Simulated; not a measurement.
# The Cr2NF2 MXene bilayer (AA) between two gates

How do the bands of the Cr2NF2 MXene bilayer (AA) follow a displacement field between two gates?

Method: plane-wave DFT, PBE-D3(BJ), built-in PAW.

In doubt: warnings of the run leave room for a lower electronic state, so energies may not be the lowest and differences between runs may mislead.

### Step 1. The starting structure

The cell holds 10 atoms: 4 F, 4 Cr and 2 N. Cell: a = 2.764 Å, b = 2.764 Å, c = 52.170 Å, α = 90.0°, β = 90.0°, γ = 120.0°. Regions: layer 1: Cr2NF2 MXene, 5 atoms (2 F, 2 Cr and 1 N); layer 2: Cr2NF2 MXene, 5 atoms (2 F, 2 Cr and 1 N). Vacuum lies along c.

### Step 2. Relaxation

The starting cell is a guess, so the in-plane lattice and the atoms are relaxed first, with the slab cut off from its images along the normal.

The input, input.yaml:

```yaml
crystal:
  lattice:
    - [2.764476, 0.0, 0.0]
    - [-1.382238, 2.3941064442, 0.0]
    - [0.0, 0.0, 52.1699442574]
  atoms:
    - { symbol: F, position: [0.3333333333, 0.6666666667, 0.3986969949] }
    - { symbol: Cr, position: [0.6666666667, 0.3333333333, 0.4155016417], spin: 2.0 }
    - { symbol: "N", position: [0.0, 0.0, 0.4364100132] }
    - { symbol: Cr, position: [0.3333333333, 0.6666666667, 0.4573183848], spin: 2.0 }
    - { symbol: F, position: [0.6666666667, 0.3333333333, 0.4741230316] }
    - { symbol: F, position: [0.3333333333, 0.6666666667, 0.5258769684] }
    - { symbol: Cr, position: [0.6666666667, 0.3333333333, 0.5426816152], spin: 2.0 }
    - { symbol: "N", position: [0.0, 0.0, 0.5635899868] }
    - { symbol: Cr, position: [0.3333333333, 0.6666666667, 0.5844983583], spin: 2.0 }
    - { symbol: F, position: [0.6666666667, 0.3333333333, 0.6013030051] }
  periodic: [true, true, false]
magnetization:
  spin_polarized: true
kpoints:
  mp_grid: { grid: [12, 12, 1] }
hamiltonian:
  xc: pbe
  dispersion: d3bj
scf:
  occupations: { method: fermi_dirac, width: 0.05 }
  convergence: { dr2_threshold: 1.0e-09 }
relax:
  f_tol: 0.004
  max_steps: 90
  cell: {}
output:
  write_potential: true
  write_density: true
  volumetric_format: npy
```

On the command line:

```bash
dft run input.yaml --threads 4 --pin off --max-ram 12288MiB --backend cpu --events-out ev --progress --plain --runs-dir out
```

Numbers of over 12 decimals in the logs are rounded to 6 here.

Output:

```text
Warning: relax.cell: scf.convergence.dr2_threshold = 1e-9 eV is looser than the 2.36338116648e-10 eV advised for a relaxation that steers and ends on the stress (1e-10 eV for each atom of the cell: 10, times the square of relax.cell.stress_2d_tol = 0.05 N/m over 20.6 Å (the atoms' height at the walk's start and 5 Å past either face), 2.431e-2 GPa, over a crystal's default 0.05). What an SCF threshold leaves in a stress goes as its square root, and in the free energy as the threshold itself, and one threshold admits the most on a small cell: [figures from the program's tests cut] Set scf.convergence.dr2_threshold to 2.36338116648e-10 eV or tighter. [rest of the remark cut]
Engine: dft, aarch64-unknown-linux-gnu
Pseudopotentials: kind: paw
Pseudopotential: F, paw, valence charge 7, recommended cutoff 420 eV (normal), F.paw
Pseudopotential: Cr, paw, valence charge 14, recommended cutoff 420 eV (normal), Cr.paw
Pseudopotential: N, paw, valence charge 5, recommended cutoff 420 eV (normal), N.paw
Functional definition: PBE
  parameter kappa = 0.804
  parameter beta = 0.066725
  exchange = pbe_x(kappa = kappa, mu = beta*pi^2/3)
  correlation = pbe_c(beta = beta)
Crystal: 10 atoms, lattice volume = 345.284 Å³
Basis set: ecut = 420 eV, 6739 PW (Γ), exchange–correlation on 40×40×720 points (8 copies of the dense FFT grid, shifted against one another)
Bands: 62, of which v1, the nominal top of the filled ones, is band 47 counted from 1 (46 counted from 0)
Symmetry: 12 space group operations
Space group: P-3m1 (ITA 164), of the structure as read, at distance tolerance 7.0e-5 Å
Magnetic group: BNS 164.85 (UNI 1315), of the structure as read, at distance tolerance 7.0e-5 Å
k-points: 19 of 144
Non-local potential: F, projectors of the file, l = 0: 2, l = 1: 2, l = 2: 1
Non-local potential: Cr, projectors of the file, l = 0: 3, l = 1: 2, l = 2: 3, l = 3: 1
Non-local potential: N, projectors of the file, l = 0: 2, l = 1: 2, l = 2: 1
PAW form: soft (Blöchl's): semilocal exchange-correlation on the pseudo side does not see the compensation charge
PAW one-centre angular grid: F, 110 points (default); XC on 64 Gauss nodes
PAW one-centre angular grid: Cr, 590 points (default); XC on 64 Gauss nodes
PAW one-centre angular grid: N, 110 points (default); XC on 64 Gauss nodes
Initial density: superposition of atomic densities (neutral atoms: chi_scale 0, normalization atom)
Starting moments: Σ|m| = 8 μB on 4 of 10 sites
Initial wavefunctions: pseudopotential atomic-orbital guess
Functional: x = pbe(κ = 0.804, μ = 0.219515), c = pbe(β = 0.066725)
SCF iter   1: F=—  HF=-17528.188698 eV  |F-HF|=—  |Δ(HF+E_count)|=         —  Δρ=6.50e-2 (↑6.50e-2 ↓5.95e-2)  dr2=5.72e1  dr2_m=3.45e-1  M=7.027 μB ∫|m|=7.041 μB  β_m=0.30  ethr=3.10e-3  ⟨swp⟩=15.1  Hψ=17105  notcnv=0  defer=41
Mixer restart at iter 1: flushing history
preconditioner: auto → LDOS  [metal: Δε(μ)=0.006 eV  Ē_g=14.775 eV  σ=0.050 eV  W_gap=0.03  n_scr=36 (ndim 8)  ℏωp=15.7 eV  f_vac=0.742  D(μ)=10.38/eV (n_scr^D=38)]
spin=Collinear: LDOS preconditioning applied to the charge; magnetization (m = ρ↑ − ρ↓) channel mixes plain (no charge-response kernel on spin).
SCF iter   2: F=—  HF=-17516.832909 eV  |F-HF|=—  |Δ(HF+E_count)|=    1.14e1  Δρ=4.15e-2 (↑3.90e-2 ↓4.15e-2)  dr2=2.31e1  dr2_m=3.28e-1  M=7.662 μB ∫|m|=7.668 μB  β_m=0.55  ethr=3.10e-3  ⟨swp⟩=4.9  Hψ=6669  notcnv=0  defer=172
SCF iter   3: F=—  HF=-17509.927192 eV  |F-HF|=—  |Δ(HF+E_count)|=    6.91e0  Δρ=1.06e-2 (↑1.06e-2 ↓1.06e-2)  dr2=1.57e-1  dr2_m=3.01e-1  M=8.815 μB ∫|m|=8.821 μB  β_m=0.69  ethr=3.10e-3  ⟨swp⟩=5.7  Hψ=7758  notcnv=0  defer=177
SCF iter   4: F=—  HF=-17510.292469 eV  |F-HF|=—  |Δ(HF+E_count)|=         —  Δρ=1.13e-2 (↑1.13e-2 ↓1.05e-2)  dr2=6.16e-2  dr2_m=3.66e-1  M=9.817 μB ∫|m|=9.826 μB  β_m=0.69  ethr=1.67e-4  ⟨swp⟩=4.4  Hψ=6062  notcnv=0  defer=168
SCF iter   5: F=—  HF=-17510.224320 eV  |F-HF|=—  |Δ(HF+E_count)|=   6.81e-2  Δρ=4.83e-3 (↑3.75e-3 ↓4.83e-3)  dr2=1.70e-1  dr2_m=1.68e-2  M=9.868 μB ∫|m|=9.879 μB  β_m=0.67  ethr=6.55e-5  ⟨swp⟩=3.8  Hψ=5762  notcnv=0  defer=169
SCF iter   6: F=—  HF=-17510.248870 eV  |F-HF|=—  |Δ(HF+E_count)|=   2.46e-2  Δρ=1.57e-3 (↑1.47e-3 ↓1.57e-3)  dr2=3.49e-2  dr2_m=2.09e-4  M=9.916 μB ∫|m|=9.928 μB  β_m=0.73  ethr=6.55e-5  ⟨swp⟩=3.0  Hψ=5330  notcnv=0  defer=173
SCF iter   7: F=—  HF=-17510.259069 eV  |F-HF|=—  |Δ(HF+E_count)|=   1.02e-2  Δρ=3.97e-4 (↑3.97e-4 ↓2.79e-4)  dr2=1.18e-3  dr2_m=1.14e-4  M=9.937 μB ∫|m|=9.950 μB  β_m=0.76  ethr=3.71e-5  ⟨swp⟩=2.9  Hψ=4616  notcnv=0  defer=173
SCF iter   8: F=—  HF=-17510.260245 eV  |F-HF|=—  |Δ(HF+E_count)|=   1.18e-3  Δρ=2.31e-4 (↑2.31e-4 ↓1.04e-4)  dr2=2.16e-4  dr2_m=3.77e-5  M=9.942 μB ∫|m|=9.955 μB  β_m=0.74  ethr=1.25e-6  ⟨swp⟩=3.8  Hψ=5580  notcnv=0  defer=171
SCF iter   9: F=—  HF=-17510.260260 eV  |F-HF|=—  |Δ(HF+E_count)|=   1.52e-5  Δρ=4.81e-5 (↑4.81e-5 ↓3.37e-5)  dr2=9.33e-6  dr2_m=3.04e-6  M=9.941 μB ∫|m|=9.954 μB  β_m=0.77  ethr=2.30e-7  ⟨swp⟩=4.0  Hψ=5481  notcnv=0  defer=171
SCF iter  10: F=—  HF=-17510.260232 eV  |F-HF|=—  |Δ(HF+E_count)|=   2.86e-5  Δρ=1.23e-5 (↑1.23e-5 ↓1.13e-5)  dr2=5.67e-7  dr2_m=3.47e-7  M=9.942 μB ∫|m|=9.954 μB  β_m=0.77  ethr=9.93e-9  ⟨swp⟩=3.4  Hψ=4763  notcnv=0  defer=171
SCF iter  11: F=—  HF=-17510.260232 eV  |F-HF|=—  |Δ(HF+E_count)|=   5.04e-7  Δρ=3.90e-6 (↑2.37e-6 ↓3.90e-6)  dr2=3.99e-8  dr2_m=2.46e-8  M=9.942 μB ∫|m|=9.954 μB  β_m=0.76  ethr=6.04e-10  ⟨swp⟩=3.4  Hψ=5217  notcnv=0  defer=171
SCF iter  12: F=—  HF=-17510.260232 eV  |F-HF|=—  |Δ(HF+E_count)|=   1.19e-8  Δρ=6.57e-7 (↑5.23e-7 ↓6.57e-7)  dr2=8.19e-10  dr2_m=8.96e-10  M=9.942 μB ∫|m|=9.954 μB  β_m=0.83  ethr=4.25e-11  ⟨swp⟩=3.4  Hψ=5127  notcnv=0  defer=171
SCF iter  13: F=-17510.260232 eV  HF=-17510.260232 eV  |F-HF|=3.64e-12  |Δ(HF+E_count)|=   1.18e-8  Δρ=1.41e-7 (↑1.41e-7 ↓9.38e-8)  dr2=6.83e-11  dr2_m=2.87e-11  M=9.942 μB ∫|m|=9.954 μB  ethr=1.00e-12  ⟨swp⟩=8.5  Hψ=18082  notcnv=0
SCF 1 converged in 13 iterations: F = -17510.260232 eV  dr2 = 6.83e-11
  greatest PAW one-centre occupation: 1.000 electrons in one spin orbital (limit 2), on the Cr atom at site 8 (counted from 0), in its partial waves of l = 0
relax step   1: F+E_penalty+E_count = -17510.26023232 eV  Δ(F+E_penalty+E_count) = +0.000e0 eV  max|allowed force component| = 6.465e0 eV/Å  Δτ_max = 0.0000 Å  P = +115.077 N/m  Ω = 345.284 Å³  fix = [c, alpha, beta]  reactions: c +0.000 N/m  (13 SCF iters, accepted)
Crystal: 10 atoms, lattice volume = 368.932 Å³
[...]
relax step  13: F+E_penalty+E_count = -17516.91720279 eV  Δ(F+E_penalty+E_count) = +2.705e-4 eV  max|allowed force component| = 2.220e-4 eV/Å  Δτ_max = 0.0028 Å  P = +0.008 N/m  Ω = 403.953 Å³  energy of the carried Pulay correction = -2.903e-4 eV  fix = [c, alpha, beta]  reactions: c +0.000 N/m  (8 SCF iters, accepted)
iter 1 solved again at ethr=1.17e-7 eV; its pass at ethr=3.10e-3 eV (dr2=1.10e-4 eV) is discarded
SCF iter   1: F=—  HF=-17516.917035 eV  |F-HF|=—  |Δ(HF+E_count)|=         —  Δρ=1.37e-5 (↑1.37e-5 ↓6.43e-6)  dr2=4.88e-8  dr2_m=5.05e-8  M=12.039 μB ∫|m|=12.383 μB  β_m=0.65  ethr=1.17e-7  ⟨swp⟩=6.3  Hψ=25813  notcnv=0
preconditioner: auto → LDOS  [metal: Δε(μ)=0.008 eV  Ē_g=10.864 eV  σ=0.050 eV  W_gap=0.04  n_scr=30 (ndim 8)  ℏωp=14.5 eV  f_vac=0.734  D(μ)=4.42/eV (n_scr^D=22)]
spin=Collinear: LDOS preconditioning applied to the charge; magnetization (m = ρ↑ − ρ↓) channel mixes plain (no charge-response kernel on spin).
SCF iter   2: F=—  HF=-17516.917410 eV  |F-HF|=—  |Δ(HF+E_count)|=   3.75e-4  Δρ=4.90e-6 (↑4.90e-6 ↓2.32e-6)  dr2=1.43e-8  dr2_m=6.90e-9  M=12.039 μB ∫|m|=12.383 μB  β_m=0.58  ethr=5.19e-11  ⟨swp⟩=5.5  Hψ=8109  notcnv=0
SCF iter   3: F=—  HF=-17516.917478 eV  |F-HF|=—  |Δ(HF+E_count)|=   6.74e-5  Δρ=2.05e-6 (↑2.05e-6 ↓9.74e-7)  dr2=2.04e-9  dr2_m=1.16e-9  M=12.039 μB ∫|m|=12.383 μB  β_m=0.69  ethr=1.53e-11  ⟨swp⟩=3.7  Hψ=4803  notcnv=0
SCF iter   4: F=-17516.917508 eV  HF=-17516.917508 eV  |F-HF|=2.48e-7  |Δ(HF+E_count)|=   3.04e-5  Δρ=1.05e-7 (↑1.05e-7 ↓1.03e-7)  dr2=4.41e-11  dr2_m=2.02e-11  M=12.039 μB ∫|m|=12.383 μB  ethr=1.06e-12  ⟨swp⟩=16.8  Hψ=19803  notcnv=0
SCF 14 converged in 4 iterations: F = -17516.917508 eV  dr2 = 4.41e-11
relax step  14: F+E_penalty+E_count = -17516.91750844 eV  Δ(F+E_penalty+E_count) = -3.057e-4 eV  max|allowed force component| = 2.209e-4 eV/Å  Δτ_max = 0.0000 Å  P = +0.011 N/m  Ω = 403.953 Å³  fix = [c, alpha, beta]  reactions: c +0.000 N/m  stress off target by 1.06e-2 N/m on what of the cell is left free  SCF on the basis re-selected at this cell (its energy is not comparable with the rows above)  (4 SCF iters)
basis re-selected at this cell: Δ(F+E_penalty+E_count) = -3.057e-4 eV, ΔP = +0.003 N/m vs the last step (what re-selecting the basis moved, of the pressure what is left beyond the Pulay correction that the steps carried, after the strain that the cell walked since its last selection, with what the two solves' SCF thresholds leave and, on support functions, any second-order correction that the steps lacked; it is no m [...]
WARN: The output density's exchange-correlation potential varies sharply where the density is thin. Do not read a vacuum level from v_tot or v_xc, or from such a field of the output density. On a cell that repeats whose density bears no net charge and no dipole along the vacuum's axis use v_es (v_loc + v_h of the components); under efield.dipole_correction with no amplitude use v_es + v_field, which holds any externa [...]
WARN: an SCF from antiferromagnetic starting moments (0.00, 2.92, 0.00, -2.92, 0.00, 0.00, -2.92, 0.00, 2.92, 0.00 Bohr magnetons, atom by atom) was not made, by what the run has read of turns of its moments that order reads lower: the deck asks for what bars it, or types moments that do (magnetization.spin_polarized, in the input reference, names some of the keys), or the run goes by scf.lower_state_search: light, the default, which as a rule tries one only behind a close that has lost an order of both signs, or on which an open d or half-filled 4f shell of a PAW file has lost a moment that was set nearer to Hund's than to what is left; [rest of the remark cut]
SCF converged after 4 iterations
Magnetization: 12.0390 μB (53.0195 up, 40.9805 down)
Absolute magnetization: 12.3834 μB (∫|ρ↑−ρ↓|, with the PAW one-centre terms)
Spin contamination: 0.0844 ħ² per cell (⟨S²⟩ above its minimum at these occupations)
Per-site moments (μB) at R_I (Å): [(0.058989, 0.862750), (2.512759, 0.850629), (-0.072797, 0.850622), (2.512408, 0.850622), (0.059015, 0.861069), (0.059015, 0.861069), (2.512408, 0.850622), (-0.072797, 0.850622), (2.512759, 0.850629), (0.058989, 0.862750)]
Free energy (F): -17516.917508 eV
Harris-Foulkes:  -17516.917508 eV  (|F-HF|=2.48e-7)
Internal energy: -17516.880822 eV  (E = F + TS)
E sigma→0 (E₀):  -17516.899165 eV
Entropy (-TS):   -0.036686 eV (-3.669 meV/atom)
Fermi energy:    -5.188572 eV
--- Per-component energies (eV) ---
  E_band       = -2603.335125
  E_kinetic    = 2455.007536
  E_local      = -897659.188668  (includes V_loc(G=0)·N_el)
  E_nonlocal   = 718.597737
  E_hartree    = 447211.372655
  E_xc         = -992.211855
  E_vxc        = -1266.628935  (∫ρ·V_xc dr)
  E_paw        = -5848.226149  (= ΣΔE_a)
  E_vpaw       = -1273.879908  (= ΣTr[D̂ρ^β])
  E_aug_tail   = 0.009245  (compensation charges beyond the density's cutoff)
  E_ewald      = 436599.452923
  E_disp       = -1.694245  (pairwise vdW)
  E_smearing   = -0.036686  (= −TS)
  E_closure    = 0.000000  (closes the sum)
  Σ components = -17516.917508   (vs F -17516.917508, Δ=0.00e0)
--- Forces (eV/Å), atoms counted from 1 ---
  atom   1  F      0.00000000     0.00000000    -0.00013170
  atom   2  Cr     0.00000000    -0.00000000    -0.00005678
  atom   3  N     -0.00000000     0.00000000    -0.00004694
  atom   4  Cr     0.00000000     0.00000000     0.00022089
  atom   5  F      0.00000000    -0.00000000    -0.00014903
  atom   6  F      0.00000000     0.00000000     0.00014903
  atom   7  Cr    -0.00000000    -0.00000000    -0.00022089
  atom   8  N     -0.00000000    -0.00000000     0.00004694
  atom   9  Cr     0.00000000     0.00000000     0.00005678
  atom  10  F      0.00000000    -0.00000000     0.00013170
  max |Σ_I F_I| component: 3.23e-17 eV/Å
--- 2D stress c σ (N/m, compression-positive) ---
        0.010635      -0.000000       0.000000
        0.000000       0.010635      -0.000000
        0.000000      -0.000000       0.000000
  P = ½ c Tr σ = 0.0106 N/m
--- Band table (eV; the first three rows and the last of 38) ---
  k-point 0 ↑: bands = [... 43 lower, -7.4414, -7.0634, -7.0589, -6.2939, -6.2939, -6.2938, -6.2938, -5.5643, ... 11 higher]
  k-point 1 ↑: bands = [... 43 lower, -7.3264, -6.9821, -6.9771, -6.2830, -6.2816, -6.2435, -6.2418, -5.6424, ... 11 higher]
  k-point 2 ↑: bands = [... 43 lower, -7.0682, -6.7464, -6.7267, -6.2502, -6.2468, -6.1142, -6.1116, -5.7293, ... 11 higher]
  k-point 18 ↓: bands = [... 43 lower, -3.9424, -3.9073, -3.9073, -2.9070, -2.9070, -2.8700, -2.8695, -2.8695, ... 11 higher]
  the weakly bound empty levels are not read free of the cell's end (no_gap_told)
--- Relaxed structure (11 steps of the walk, 11 accepted, 3 SCFs on fresh bases) ---
  F+E_penalty+E_count = -17516.91750844 eV   max|allowed force component| = 2.209e-4 eV/Å   (the final SCF, on the basis selected at the relaxed cell)
  cell:  # Å, volume = 403.9528 Å³
    - [2.990128, 0, 0]
    - [-1.495064, 2.589527, 0]
    - [0, 0, 52.1699442574]
  atoms:
    - { symbol: F, position: [0.333333, 0.666667, 0.388373] }
    - { symbol: Cr, position: [0.666667, 0.333333, 0.411005] }
    - { symbol: N, position: [-1.5263730064145074e-18, -3.0527460128287097e-18, 0.432624] }
    - { symbol: Cr, position: [0.333333, 0.666667, 0.454243] }
    - { symbol: F, position: [0.666667, 0.333333, 0.476737] }
    - { symbol: F, position: [0.333333, 0.666667, 0.523263] }
    - { symbol: Cr, position: [0.666667, 0.333333, 0.545757] }
    - { symbol: N, position: [1.526373006412709e-18, 3.0527460128257222e-18, 0.567376] }
    - { symbol: Cr, position: [0.333333, 0.666667, 0.588995] }
    - { symbol: F, position: [0.666667, 0.333333, 0.611627] }
```

The job ended after 4.8 min (4 threads of Arm Neoverse V1, shared host; peak memory 1.5 GiB).

The steps of the relaxation:

```tsv
step	energy less that of the first step (eV)	largest force component (eV/Å)	volume (Å³)
1	0.0000	6.4646	345.28
2	-4.2403	3.5452	368.93
3	-6.1220	1.2637	385.81
4	-6.4323	0.2305	392.21
5	-6.4538	0.2109	395.69
6	-6.4620	0.0496	394.23
7	-6.4622	0.0039	394.29
8*	-6.6316	0.0066	394.29
9	-6.6462	0.0248	400.88
10	-6.6448	0.0103	403.52
11	-6.6446	0.0019	403.70
12*	-6.6572	0.0016	403.70
13	-6.6570	0.0002	403.95
14*	-6.6573	0.0002	403.95
```

Relaxation steps marked * repeat the geometry before them on a plane-wave basis chosen anew for their cell, so energy and pressure can jump there.

The run keeps the 12 symmetry operations that it works with, so distortions that break them were not tested.

```tsv
cell as run	before	after	change
a (Å)	2.764	2.990	+8.2 %
b (Å)	2.764	2.990	+8.2 %
```

The atoms that moved most (Å, along periodic axes as changes of fractional coordinates times the final cell, across vacuum about the mean position):

```tsv
atom	dx	dy	dz	length
F1	0.000	0.000	-0.539	0.539
F10	0.000	0.000	0.539	0.539
Cr2	0.000	0.000	-0.235	0.235
Cr9	0.000	0.000	0.235	0.235
N8	0.000	0.000	0.197	0.197
N3	0.000	0.000	-0.197	0.197
Cr4	0.000	0.000	-0.160	0.160
Cr7	0.000	0.000	0.160	0.160
```

Numbers from this step:

| Quantity | Value |
| --- | --- |
| energy at zero smearing | -17516.8992 eV |
| total moment | 12.04 μB |

Site moment by atom:

```tsv
atom	site moment (μB)
F1	0.06
Cr2	2.51
N3	-0.07
Cr4	2.51
F5	0.06
F6	0.06
Cr7	2.51
N8	-0.07
Cr9	2.51
F10	0.06
```

The lattice constant a goes from 2.764 to 2.990 Å.

(Continued in part 2 of 3.)

[Logs are printed without paths, hosts, clocks, repeated set-up lines and the standing remarks that a program may print on its own settings, such as how far it seeks lower states.]

[Hosts, paths, dates, database ids (printed as entryN), source tags and the programs' standing remarks are cut or masked in the printed files.]

[Maps of the electrostatic potential energy from the program leave out the sawtooth potential of an applied field or a dipole correction, so their vacuum need not be flat; planar profiles and work functions include it.]
